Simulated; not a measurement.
# 1T-TaSeTe monolayer in a perpendicular field, part 2 of 3

Wanted: the out-of-plane response of the 1T-TaSeTe monolayer. A positive field points along +c.

Plane-wave DFT, PBE-D3(BJ), built-in PAW.

So far. Step 2 (Relaxation): The lattice constant a goes from 3.828 to 3.550 Å.

### 3. Single point, field 0, start network

A sawtooth potential applies the field, turning back in the middle of the vacuum. With the dipole correction the typed value is the field outside the slab. The induced dipole is small, so the SCF threshold is tight.

The cell differs from the one that the last finished run ended in (c 38.161 → 21.498 Å).

Input file input.yaml:

```yaml
crystal:
  lattice:
    - [3.5501870508, 0.0, 0.0]
    - [-1.7750935254, 3.0745521742, 0.0]
    - [0.0, 0.0, 21.4979573591]
  atoms:
    - { symbol: Te, position: [0.6666666667, 0.3333333333, 0.4186444251] }
    - { symbol: Ta, position: [0.0, 0.0, 0.5069596572] }
    - { symbol: Se, position: [0.3333333333, 0.6666666667, 0.5813555749] }
kpoints:
  mp_grid: { grid: [12, 12, 1] }
  band_path:
    path: [[0, 0, 0], [0.5, 0, 0], [0.33333333, 0.33333333, 0], [0, 0, 0]]
    npoints: 16
hamiltonian:
  xc: pbe
  dispersion: d3bj
scf:
  occupations: { method: fermi_dirac, width: 0.05 }
  convergence: { dr2_threshold: 1.0e-10 }
efield:
  axis: 3
  dipole_correction: true
  ramp_position: 0.97
  ramp_width: 0.06
  amplitude: 0
output:
  dos: { projected: true, e_range: [-6, 5] }
  bader: true
  write_potential: true
  write_density: true
  volumetric_format: npy
  elf: true
```

Started as:

```
$ dft run input.yaml --threads 4 --pin off --max-ram 6144MiB --backend cpu --events-out ev --progress --plain --runs-dir out
```

Numbers of over 12 decimals in the logs are rounded to 6 here.

The log of the run:

```text
[...]
Crystal: 3 atoms, lattice volume = 234.655 Å³
Basis set: ecut = 420 eV, 4553 PW (Γ)
Bands: 27, of which v1, the nominal top of the filled ones, is band 23 counted from 1 (22 counted from 0)
Symmetry: 6 space group operations
[...]
k-points: 19 of 144 (time reversal used)
[...]
SCF iter   1: F=—  HF=-22383.924211 eV  |F-HF|=—  |Δ(HF+E_count)|=         —  Δρ=1.45e-3  dr2=2.44e-2  ethr=1.77e-3  p=-0.051 e·Å  D=-3.94e-2 V/Å  ΔV_dip=0.85 eV  dr2_dipole=6.80e-3  V_vac-E_F(+/−)=4.97/4.12 eV  ⟨swp⟩=8.8  Hψ=2538  notcnv=0
efield: sawtooth ramp at fractional position 0.9700 (set: `efield.ramp_position`, or a place that a band, a saddle search or an elastic batch's reference lends), width 0.0600; the density the first Hamiltonian is built on has a dipole p = -0.051 e·Å; the dipole correction subtracts the counter field D = -3.94e-2 V/Å, which shifts the + side's vacuum level by +0.85 eV against the − side's; the planar-averaged density in the ramp window peaks in size at 1.4e-5 e/Å³
[...]
SCF iter   2: F=—  HF=-22383.924282 eV  |F-HF|=—  |Δ(HF+E_count)|=   7.06e-5  Δρ=1.03e-3  dr2=1.30e-2  ethr=5.41e-5  p=-0.031 e·Å  D=-2.39e-2 V/Å  ΔV_dip=0.51 eV  dr2_dipole=7.81e-4  V_vac-E_F(+/−)=4.74/4.22 eV  ⟨swp⟩=2.3  Hψ=933  notcnv=0
[...]
SCF iter   9: F=-22383.922812 eV  HF=-22383.922812 eV  |F-HF|=1.96e-10  |Δ(HF+E_count)|=   3.06e-9  Δρ=1.88e-7  dr2=7.41e-11  ethr=1.00e-12  p=-0.029 e·Å  D=-2.27e-2 V/Å  ΔV_dip=0.49 eV  dr2_dipole=1.21e-11  V_vac-E_F(+/−)=4.66/4.17 eV  ⟨swp⟩=2.4  Hψ=1972  notcnv=0
SCF 1 converged in 9 iterations: F = -22383.922812 eV  dr2 = 7.41e-11
[...]
NSCF: frozen V_eff on 49 k-points
efield: sawtooth ramp at fractional position 0.9700 (kept from the solve that this one continues, or follows in the run), width 0.0600; the density the first Hamiltonian is built on has a dipole p = -0.029 e·Å; the dipole correction subtracts the counter field D = -2.27e-2 V/Å, which shifts the + side's vacuum level by +0.49 eV against the − side's; the planar-averaged density in the ramp window peaks in size at 7.0e-6 e/Å³
WARN: The output density's exchange-correlation potential varies sharply where the density is thin. Do not read a vacuum level from v_tot or v_xc, or from such a field of the output density. On a cell that repeats whose density bears no net charge and no dipole along the vacuum's axis use v_es (v_loc + v_h of the components); under efield.dipole_correction with no amplitude use v_es + v_field, which holds any externa [...]
SCF converged after 9 iterations
Free energy (F): -22383.922812 eV
[...]
Internal energy: -22383.906369 eV  (E = F + TS)
E sigma→0 (E₀):  -22383.914590 eV
Entropy (-TS):   -0.016444 eV (-5.481 meV/atom)
Fermi energy:    0.697748 eV
Dipole field:    D = -0.022654 V/Å  (p = -0.029378 e·Å, saw-weighted, corrected)
Work function:   Φ+ = 4.6604 eV   Φ− = 4.1734 eV
Levels:          The Fermi level and band energies are counted from a zero that moves with the ramp; work functions are not
[...]
--- Band table (eV; the first three rows and the last of 19) ---
  k-point 0: bands = [... 19 lower, -1.9109, 0.7257, 0.8925, 0.8925, 1.3472, 1.3472, 4.1153, 4.7155]
  k-point 1: bands = [... 19 lower, -1.5278, 0.0449, 0.4581, 0.7438, 1.6065, 1.7636, 4.1421, 4.3260]
  k-point 2: bands = [... 19 lower, -1.5041, -1.0760, -0.0258, 0.5614, 1.7929, 2.1842, 3.5735, 4.5031]
  k-point 18: bands = [... 19 lower, -2.7242, -2.5371, -2.3051, 1.7989, 2.0471, 2.0589, 4.2073, 4.7108]
--- Bader charges: 3 sites ---
  site symbol  charge [e]  shift [e]
     0     Te     -0.5795     0.0010
     1     Ta      1.3813     0.0034
     2     Se     -0.8018     0.0025
  estimated error of the sums over rays = 9.6e-4 e
```

It took 9.9 s on 4 threads of Arm Neoverse V2, shared host; peak memory 0.59 GiB.

This step gave:

| Property | Result |
| --- | --- |
| energy at zero smearing | -22383.9146 eV |
| work function, upper face | 4.660 eV |
| work function, lower face | 4.173 eV |
| dipole along the normal | -0.02938 e·Å |
| step between the vacuum levels | 0.4870 eV |

Running mean over a fixed 2.5 Å (it still follows the layers) of the planar mean; the ramp of the sawtooth is left out. The electron's electrostatic potential energy less the Fermi level by z:

```
z (Å)  electron's electrostatic potential energy less the Fermi level (eV)
  3.0                                                                 4.17
  3.5                                                                 4.17
  4.0                                                                 4.17
  4.5                                                                 4.17
  5.0                                                                 4.17
  5.5                                                                 4.16
  6.0                                                                 4.10
  6.5                                                                 3.88
  7.0                                                                 3.01
  7.5                                                                 1.62
  8.0                                                                0.684
  8.5                                                               -0.888
  9.0                                                                -2.57
  9.5                                                                -4.73
 10.0                                                                -6.82
 10.5                                                                -8.32
 11.0                                                                -8.63
 11.5                                                                -8.39
 12.0                                                                -6.77
 12.5                                                                -3.63
 13.0                                                                -1.12
 13.5                                                                0.862
 14.0                                                                 2.57
 14.5                                                                 3.97
 15.0                                                                 4.51
 15.5                                                                 4.63
 16.0                                                                 4.65
 16.5                                                                 4.66
 17.0                                                                 4.66
 17.5                                                                 4.66
 18.0                                                                 4.66
 18.5                                                                 4.66
```

The density of states has structure finer than the step of the table below, so its rows give means over 0.2 eV, whole bins alone (the curve runs from -6 to 1.99 eV). Peaks (eV: height): -4.73: 15.0, -3.79: 6.96, -3.46: 8.38, -3.27: 5.97, -2.75: 5.88, 1.09: 5.93, 1.33: 6.45.

Table of density of states by energy, zero at the Fermi level; means over each step:

```
energy (eV)  density of states (states/eV a cell)
       -5.8                                  1.18
       -5.6                                  1.55
       -5.4                                  2.01
       -5.2                                  1.55
       -5.0                                  1.97
       -4.8                                  4.11
       -4.6                                  2.44
       -4.4                                  1.81
       -4.2                                  1.18
       -4.0                                  2.20
       -3.8                                  4.66
       -3.6                                  1.79
       -3.4                                  3.77
       -3.2                                  3.56
       -3.0                                  3.23
       -2.8                                  3.93
       -2.6                                  3.64
       -2.4                                  2.62
       -2.2                                  2.82
       -2.0                                  2.14
       -1.8                                  1.43
       -1.6                                  1.21
       -1.4                                  1.14
       -1.2                                  1.21
       -1.0                                  1.05
       -0.8                                  1.07
       -0.6                                  1.15
       -0.4                                  1.32
       -0.2                                  1.69
        0.0                                  2.85
        0.2                                  1.24
        0.4                                 0.727
        0.6                                 0.712
        0.8                                 0.517
        1.0                                  2.73
        1.2                                  2.97
        1.4                                  2.49
        1.6                                  2.05
        1.8                                  2.12
```

Projected DOS per atom over height of the atomic layer and energy from the Fermi level. Layers: Te Ta Se from below.

Ten even steps from '_' (0.10 states/eV) to '@' (1.76 states/eV), each cell a mean:
```
__@@__
..%%__
--@@::
__..__
__::__
..@@..
__==__
__--__
::::__
::..__
--....
**::==
%%--**
==**##
==++%%
====**
----++
..::--
##--##
::::--
----::
......
```
Columns: height of the atomic layer (Å) from 9 to 12.5 (not evenly spaced); rows upwards: energy from the Fermi level (eV) from -5.96 to 1.96.

Electronic bands along the path, in eV, zero at the Fermi level:

```
  point  band 19  band 20  band 21  band 22  band 23  band 24  band 25  band 26
      Γ    -2.79    -2.61     0.03     0.19     0.19     0.65     0.65     3.42
halfway    -3.42    -2.73    -1.99    -1.00    -0.52     1.28     1.71     2.98
      M    -3.80    -3.04    -2.56    -1.07    -1.06     2.12     2.47     3.12
halfway    -3.67    -3.43    -2.94    -2.60     0.10     1.88     2.11     3.12
      K    -4.72    -3.42    -3.23    -3.00     1.10     1.35     1.36     3.51
halfway    -3.78    -2.88    -2.34    -1.72     0.14     0.90     1.98     2.84
      Γ    -2.79    -2.61     0.03     0.19     0.19     0.65     0.65     3.42
```

Valence density in the ca plane at fractional y = 0.000, with atoms of Ta within 0.2 Å of it. It is the smooth field of the valence electrons, not physical close to the nuclei.

Values in e/Å³, 5 rows by 16 columns, each cell a mean:
```
0.0 0.0 0.0 0.0 0.0 0.2 0.9 3.4 0.7 0.1 0.0 0.0 0.0 0.0 0.0 0.0
0.0 0.0 0.0 0.0 0.1 0.3 0.3 0.4 0.3 0.2 0.0 0.0 0.0 0.0 0.0 0.0
0.0 0.0 0.0 0.0 0.2 0.5 0.3 0.2 0.4 0.3 0.0 0.0 0.0 0.0 0.0 0.0
0.0 0.0 0.0 0.0 0.1 0.3 0.4 0.9 0.3 0.2 0.0 0.0 0.0 0.0 0.0 0.0
0.0 0.0 0.0 0.0 0.0 0.1 1.2 3.9 0.8 0.1 0.0 0.0 0.0 0.0 0.0 0.0
```
Columns run along c (16.0 Å, from fractional 0.17 to 0.92 of the cell), rows up along a (3.6 Å). Atoms in or near the plane, at fractional coordinates: Ta at (0.51, 0.00).

Electrostatic potential energy in the ca plane at fractional y = 0.000, with atoms of Ta within 0.2 Å of it. With pseudopotentials it is smooth inside the atoms' cores, unlike the true potential.

Ten even steps from '0' (-33 eV) to '9' (5 eV), each cell a mean:
```
99999999999999999999984000037999999999999999
99999999999999999998886300268999999999999999
99999999999999999987788755688889999999999999
99999999999999999875578888887788999999999999
99999999999999999865578888887678999999999999
99999999999999999876678877888889999999999999
99999999999999999988887532478899999999999999
99999999999999999999985100047999999999999999
99999999999999999999973000027999999999999999
```
Columns run along c (16.0 Å, from fractional 0.09 to 0.83 of the cell; values clipped at the 3rd and 97th percentile), rows up along a (3.6 Å). Atoms in or near the plane, at fractional coordinates: Ta at (0.51, 0.00).

ELF in the ca plane at fractional y = 0.000, with atoms of Ta within 0.2 Å of it. It is the smooth field of the valence electrons, not physical close to the nuclei.

Ten even steps from '0' (0.00) to '9' (0.72), each cell a mean:
```
00000000000001233278587222100000000000000000
00000000000124566348984355320000000000000000
00000000012577778732224788753100000000000000
00000000125898777864347999986310000000000000
00000000136898767875458999997410000000000000
00000000014788778852236899975210000000000000
00000000001346777534543577531000000000000000
00000000000012344369996233210000000000000000
00000000000001122286168221100000000000000000
```
Columns run along c (16.0 Å, from fractional 0.17 to 0.92 of the cell), rows up along a (3.6 Å). Atoms in or near the plane, at fractional coordinates: Ta at (0.51, 0.00).

The work function of the upper face is 4.66 eV.

### 4. Single point, field 0.1 V/Å

Changes to input.yaml since step 3:

```diff
@@ -23,8 +23,6 @@
   dipole_correction: true
-  ramp_position: 0.97
-  ramp_width: 0.06
-  amplitude: 0
+  ramp_position: 0.9488
+  ramp_width: 0.094
+  amplitude: 0.1
 output:
-  dos: { projected: true, e_range: [-6, 5] }
-  bader: true
   write_potential: true
@@ -32,2 +30 @@
   volumetric_format: npy
-  elf: true
```

The log of the run:

```text
[...]
Crystal: 3 atoms, lattice volume = 234.655 Å³
Basis set: ecut = 420 eV, 4553 PW (Γ)
Bands: 27, of which v1, the nominal top of the filled ones, is band 23 counted from 1 (22 counted from 0)
Symmetry: 6 space group operations
[...]
k-points: 19 of 144 (time reversal used)
[...]
--- Band table (eV; the first three rows and the last of 19) ---
  k-point 0: bands = [... 19 lower, -1.9170, 0.7310, 0.8920, 0.8920, 1.3450, 1.3450, 3.9503, 4.7135]
  k-point 1: bands = [... 19 lower, -1.5327, 0.0434, 0.4565, 0.7469, 1.6068, 1.7622, 4.0806, 4.2002]
  k-point 2: bands = [... 19 lower, -1.5060, -1.0828, -0.0283, 0.5636, 1.7919, 2.1829, 3.5741, 4.5014]
  k-point 18: bands = [... 19 lower, -2.7243, -2.5268, -2.3173, 1.7936, 2.0457, 2.0581, 4.2053, 4.7141]
[key lines of the parts left out:]
SCF converged after 11 iterations
Free energy (F): -22383.921662 eV
Fermi energy:    0.698869 eV
Dipole field:    D = 0.004921 V/Å  (p = 0.006382 e·Å, saw-weighted, corrected)
```

It took 5.5 s on 4 threads; peak memory 0.55 GiB; 21 s of CPU time.

The dipole is 0.00638 e·Å, 0.0358 e·Å from its value without field.

### 5. Atoms held, field -0.1 V/Å

Changes to input.yaml since step 4:

```diff
@@ -25,3 +25,3 @@
   ramp_width: 0.094
-  amplitude: 0.1
+  amplitude: -0.1
 output:
```

The log of the run:

```text
[...]
Crystal: 3 atoms, lattice volume = 234.655 Å³
Basis set: ecut = 420 eV, 4553 PW (Γ)
Bands: 27, of which v1, the nominal top of the filled ones, is band 23 counted from 1 (22 counted from 0)
Symmetry: 6 space group operations
[...]
k-points: 19 of 144 (time reversal used)
[...]
--- Band table (eV; the first three rows and the last of 19) ---
  k-point 0: bands = [... 19 lower, -1.9019, 0.7232, 0.8960, 0.8960, 1.3524, 1.3524, 4.2252, 4.7206]
  k-point 1: bands = [... 19 lower, -1.5200, 0.0493, 0.4626, 0.7436, 1.6090, 1.7681, 4.1446, 4.4639]
  k-point 2: bands = [... 19 lower, -1.4994, -1.0663, -0.0203, 0.5621, 1.7964, 2.1886, 3.5726, 4.5078]
  k-point 18: bands = [... 19 lower, -2.7212, -2.5445, -2.2898, 1.8072, 2.0514, 2.0626, 4.2123, 4.7102]
[key lines of the parts left out:]
SCF converged after 11 iterations
Free energy (F): -22383.927538 eV
Fermi energy:    0.699498 eV
Dipole field:    D = -0.050232 V/Å  (p = -0.065140 e·Å, saw-weighted, corrected)
```

Run time: 5.5 s. Hardware: 4 threads; peak memory 0.55 GiB.

The dipole is -0.0651 e·Å, -0.0358 e·Å from its value without field.

### 6. Atoms held, field 0.2 V/Å

Changes to input.yaml since step 5:

```diff
@@ -25,3 +25,3 @@
   ramp_width: 0.094
-  amplitude: -0.1
+  amplitude: 0.2
 output:
```

The log of the run:

```text
[...]
Crystal: 3 atoms, lattice volume = 234.655 Å³
Basis set: ecut = 420 eV, 4553 PW (Γ)
Bands: 27, of which v1, the nominal top of the filled ones, is band 23 counted from 1 (22 counted from 0)
Symmetry: 6 space group operations
[...]
k-points: 19 of 144 (time reversal used)
[...]
--- Band table (eV; the first three rows and the last of 19) ---
  k-point 0: bands = [... 19 lower, -1.9265, 0.7329, 0.8882, 0.8882, 1.3395, 1.3395, 3.7290, 4.6079]
  k-point 1: bands = [... 19 lower, -1.5410, 0.0388, 0.4517, 0.7467, 1.6036, 1.7575, 3.8650, 4.1733]
  k-point 2: bands = [... 19 lower, -1.5111, -1.0928, -0.0340, 0.5627, 1.7872, 2.1783, 3.5666, 4.2824]
  k-point 18: bands = [... 19 lower, -2.7274, -2.5197, -2.3327, 1.7851, 2.0411, 2.0542, 4.1999, 4.7140]
[key lines of the parts left out:]
SCF converged after 11 iterations
Free energy (F): -22383.924090 eV
Fermi energy:    0.696703 eV
Dipole field:    D = 0.032532 V/Å  (p = 0.042187 e·Å, saw-weighted, corrected)
```

Elapsed: 5.5 s, on 4 threads; peak memory 0.55 GiB.

The dipole is 0.0422 e·Å, 0.0716 e·Å from its value without field.

### 7. Atoms held, field -0.2 V/Å

Changes to input.yaml since step 6:

```diff
@@ -25,3 +25,3 @@
   ramp_width: 0.094
-  amplitude: 0.2
+  amplitude: -0.2
 output:
```

The log of the run:

```text
[...]
Crystal: 3 atoms, lattice volume = 234.655 Å³
Basis set: ecut = 420 eV, 4553 PW (Γ)
Bands: 27, of which v1, the nominal top of the filled ones, is band 23 counted from 1 (22 counted from 0)
Symmetry: 6 space group operations
[...]
k-points: 19 of 144 (time reversal used)
[...]
--- Band table (eV; the first three rows and the last of 19) ---
  k-point 0: bands = [... 19 lower, -1.8962, 0.7173, 0.8963, 0.8963, 1.3544, 1.3544, 4.2142, 4.5590]
  k-point 1: bands = [... 19 lower, -1.5156, 0.0505, 0.4640, 0.7400, 1.6079, 1.7693, 4.1257, 4.4697]
  k-point 2: bands = [... 19 lower, -1.4978, -1.0599, -0.0180, 0.5596, 1.7961, 2.1897, 3.5654, 4.5093]
  k-point 18: bands = [... 19 lower, -2.7212, -2.5550, -2.2777, 1.8121, 2.0524, 2.0631, 4.2140, 4.7062]
[key lines of the parts left out:]
SCF converged after 11 iterations
Free energy (F): -22383.935840 eV
Fermi energy:    0.697957 eV
Dipole field:    D = -0.077801 V/Å  (p = -0.100892 e·Å, saw-weighted, corrected)
```

Elapsed: 5.6 s, on 4 threads; peak memory 0.55 GiB.

The dipole is -0.101 e·Å, -0.0715 e·Å from its value without field.

### 8. Single point, field 0.35 V/Å

Changes to input.yaml since step 7:

```diff
@@ -23,6 +23,8 @@
   dipole_correction: true
-  ramp_position: 0.9488
-  ramp_width: 0.094
-  amplitude: -0.2
+  ramp_position: 0.9216
+  ramp_width: 0.1485
+  amplitude: 0.35
 output:
+  dos: { projected: true, e_range: [-6, 5] }
+  bader: true
   write_potential: true
@@ -30 +32,2 @@
   volumetric_format: npy
+  elf: true
```

The log of the run:

```text
[...]
Crystal: 3 atoms, lattice volume = 234.655 Å³
Basis set: ecut = 420 eV, 4553 PW (Γ)
Bands: 27, of which v1, the nominal top of the filled ones, is band 23 counted from 1 (22 counted from 0)
Symmetry: 6 space group operations
[...]
k-points: 19 of 144 (time reversal used)
[...]
k-point 2: bands = [... 19 lower, -1.5214, -1.1103, -0.0452, 0.5586, 1.7764, 2.1689, 3.5251, 3.8760]
  k-point 18: bands = [... 19 lower, -2.7344, -2.5115, -2.3582, 1.7698, 2.0316, 2.0456, 4.1891, 4.7107]
--- Bader charges: 3 sites ---
  site symbol  charge [e]  shift [e]
     0     Te     -0.5994     0.0010
     1     Ta      1.3827     0.0035
     2     Se     -0.7833     0.0025
  estimated error of the sums over rays = 9.2e-4 e
[key lines of the parts left out:]
SCF converged after 11 iterations
Free energy (F): -22383.934453 eV
Fermi energy:    0.690756 eV
Dipole field:    D = 0.074028 V/Å  (p = 0.095999 e·Å, saw-weighted, corrected)
```

The job ended after 10 s (4 threads; peak memory 0.58 GiB; 41 s of CPU time).

The dipole is 0.0960 e·Å, 0.125 e·Å from its value without field.

[end of part 2 of 3]

[Logs are printed without paths, hosts, clocks, repeated set-up lines and the standing remarks that a program may print on its own settings, such as how far it seeks lower states.]

[Hosts, paths, dates, database ids (printed as entryN), source tags and the programs' standing remarks are cut or masked in the printed files.]

[Maps of the electrostatic potential energy from the program leave out the sawtooth potential of an applied field or a dipole correction, so their vacuum need not be flat; planar profiles and work functions include it.]

[The density of states shown here was stored with 400 of the rows of the run's finer table, so its peaks can read low, often by over a quarter, or be missed, and its means over a window can be off by a tenth or more.]
